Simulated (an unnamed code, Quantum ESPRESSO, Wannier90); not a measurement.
# straight Mo chain, spacing 2.25 Å: Wannier functions and conductance, part 2 of 6

Wanted: localised orbitals and the quantum conductance of this wire: straight Mo chain, spacing 2.25 Å.

Quantum ESPRESSO 7.5 and Wannier90 3.1.0; plane-wave DFT, PBE, GBRV ultrasoft pseudopotentials; cross-check by the unnamed code with PAW datasets.

So far. Step 2 (SCF with pw.x): The run needed 11 iterations to bring the estimated error under 1e-07 Ry.

## 6. Wannier functions and transport, with dis_win_max − E_F = 9.0

Level of this step: maximally localised Wannier functions and ballistic conductance; plane-wave DFT, PBE, GBRV ultrasoft pseudopotentials (Wannier90).

wan_try.win

```
num_wann = 9
num_bands = 36
num_iter = 200
num_print_cycles = 20
conv_tol = 1e-8
conv_window = 5
guiding_centres = true
dis_num_iter = 1500
dis_conv_tol = 1e-8
dis_win_min = -12.7512
dis_win_max = 7.2488
dis_froz_max = -0.2512
search_shells = 120
fermi_energy = -1.7512

transport = true
transport_mode = bulk
one_dim_axis = z
dist_cutoff = 17.9
dist_cutoff_mode = one_dim
tran_win_min = -4.0
tran_win_max = 2.0
tran_energy_step = 0.02

bands_plot = true
bands_num_points = 96
begin kpoint_path
G 0.0 0.0 0.0 Z 0.0 0.0 0.5
end kpoint_path

begin projections
Mo:s;p;d
end projections

begin unit_cell_cart
ang
  8.0000000000 0.0000000000 0.0000000000
  0.0000000000 8.0000000000 0.0000000000
  0.0000000000 0.0000000000 2.2500000000
end unit_cell_cart

begin atoms_frac
  Mo 0.0000000000 0.0000000000 0.0000000000
end atoms_frac

mp_grid = 1 1 16
begin kpoints
  0.0 0.0 0.0000000000
  0.0 0.0 0.0625000000
  0.0 0.0 0.1250000000
  0.0 0.0 0.1875000000
  0.0 0.0 0.2500000000
  0.0 0.0 0.3125000000
  0.0 0.0 0.3750000000
  0.0 0.0 0.4375000000
  0.0 0.0 0.5000000000
  0.0 0.0 0.5625000000
  0.0 0.0 0.6250000000
  0.0 0.0 0.6875000000
  0.0 0.0 0.7500000000
  0.0 0.0 0.8125000000
  0.0 0.0 0.8750000000
  0.0 0.0 0.9375000000
end kpoints
```

The run is started by

```bash
$ OMP_NUM_THREADS=1 wannier90.x wan_try > wan_try.run.log
```

Log:

```text
+---------------------------------------------------+
             |                                                   |
             |                   WANNIER90                       |
             |                                                   |
             +---------------------------------------------------+
             |                                                   |
             |        Welcome to the Maximally-Localized         |
             |        Generalized Wannier Functions code         |
[...]
|  Wannier90 Developer Group:                       |
             |    Giovanni Pizzi    (EPFL)                       |
             |    Valerio Vitale    (Cambridge)                  |
             |    David Vanderbilt  (Rutgers University)         |
             |    Nicola Marzari    (EPFL)                       |
             |    Ivo Souza         (Universidad del Pais Vasco) |
             |    Arash A. Mostofi  (Imperial College London)    |
             |    Jonathan R. Yates (University of Oxford)       |
[...]
|  For the full list of Wannier90 3.x authors,      |
             |  please check the code documentation and the      |
             |  README on the GitHub page of the code            |
[...]
|  Please cite                                      |
[...]
|  [ref] "Wannier90 as a community code:            |
             |        new features and applications",            |
             |        G. Pizzi et al., J. Phys. Cond. Matt. 32,  |
             |        165902 (2020).                             |
[...]
|  in any publications arising from the use of      |
             |  this code. For the method please cite            |
[...]
|  [ref] "Maximally Localized Generalised Wannier   |
             |         Functions for Composite Energy Bands"     |
             |         N. Marzari and D. Vanderbilt              |
             |         Phys. Rev. B 56 12847 (1997)              |
[...]
|  [ref] "Maximally Localized Wannier Functions     |
             |         for Entangled Energy Bands"               |
             |         I. Souza, N. Marzari and D. Vanderbilt    |
             |         Phys. Rev. B 65 035109 (2001)             |
[...]
| Copyright (c) 1996-2020                           |
             |        The Wannier90 Developer Group and          |
             |        individual contributors                    |
[...]
|      Release: 3.1.0        5th March    2020      |
[...]
| This program is free software; you can            |
[...]
|                        Shell   # Nearest-Neighbours                        |
 |                        -----   --------------------                        |
 |                          1               2                                 |
 |                          5               4                                 |
[...]
| Completeness relation is fully satisfied [Eq. (B1), PRB 56, 12847 (1997)]  |
[...]
|                  b_k Vectors (Ang^-1) and Weights (Ang^2)                  |
 |                  ----------------------------------------                  |
 |            No.         b_k(x)      b_k(y)      b_k(z)        w_b           |
 |            ---        --------------------------------     --------        |
 |             1         0.000000    0.000000    0.174533    16.414032        |
 |             2         0.000000    0.000000   -0.174533    16.414032        |
 |             3         0.785398    0.000000    0.000000     0.810569        |
 |             4         0.000000    0.785398    0.000000     0.810569        |
 |             5         0.000000   -0.785398    0.000000     0.810569        |
 |             6        -0.785398    0.000000    0.000000     0.810569        |
[...]
|                           b_k Directions (Ang^-1)                          |
 |                           -----------------------                          |
 |            No.           x           y           z                         |
 |            ---        --------------------------------                     |
 |             1         0.000000    0.000000    0.174533                     |
 |             2         0.785398    0.000000    0.000000                     |
 |             3         0.000000    0.785398    0.000000                     |
[...]
 *============================================================================*

 Starting a new Wannier90 calculation ...

 Reading overlaps from wan_try.mmn

 Reading projections from wan_try.amn

 *------------------------------- DISENTANGLE --------------------------------*
 +----------------------------------------------------------------------------+
 |                              Energy  Windows                               |
 |                              ---------------                               |
 |                   Outer:  -12.75120  to    7.24880  (eV)                   |
 |                   Inner:  -12.75120  to   -0.25120  (eV)                   |
 +----------------------------------------------------------------------------+
 Error at k-point    8 ndimwin  8 num_wann  9
 Exiting.......
 dis_windows: Energy window contains fewer states than number of target WFs
[the rest left out]
[key lines of the parts left out:]
|  Fermi energy (eV)                         :            -1.751             |
```

The program refused the input before any cycle.

The fault put into the input: an outer window with fewer states than Wannier functions at some k (dis_win_max − E_F = 9.0).

The outer window must hold at least num_wann states at every k: widen it, with enough bands computed to fill it.

(Part 2 of 6 ends here.)

[Logs are printed without paths, hosts, clocks, repeated set-up lines and the standing remarks that a program may print on its own settings, such as how far it seeks lower states.]

[Hosts, paths, dates, database ids (printed as entryN), source tags and the programs' standing remarks are cut or masked in the printed files.]

[Maps of the electrostatic potential energy from the unnamed code leave out the sawtooth potential of an applied field or a dipole correction, so their vacuum need not be flat; planar profiles and work functions include it.]
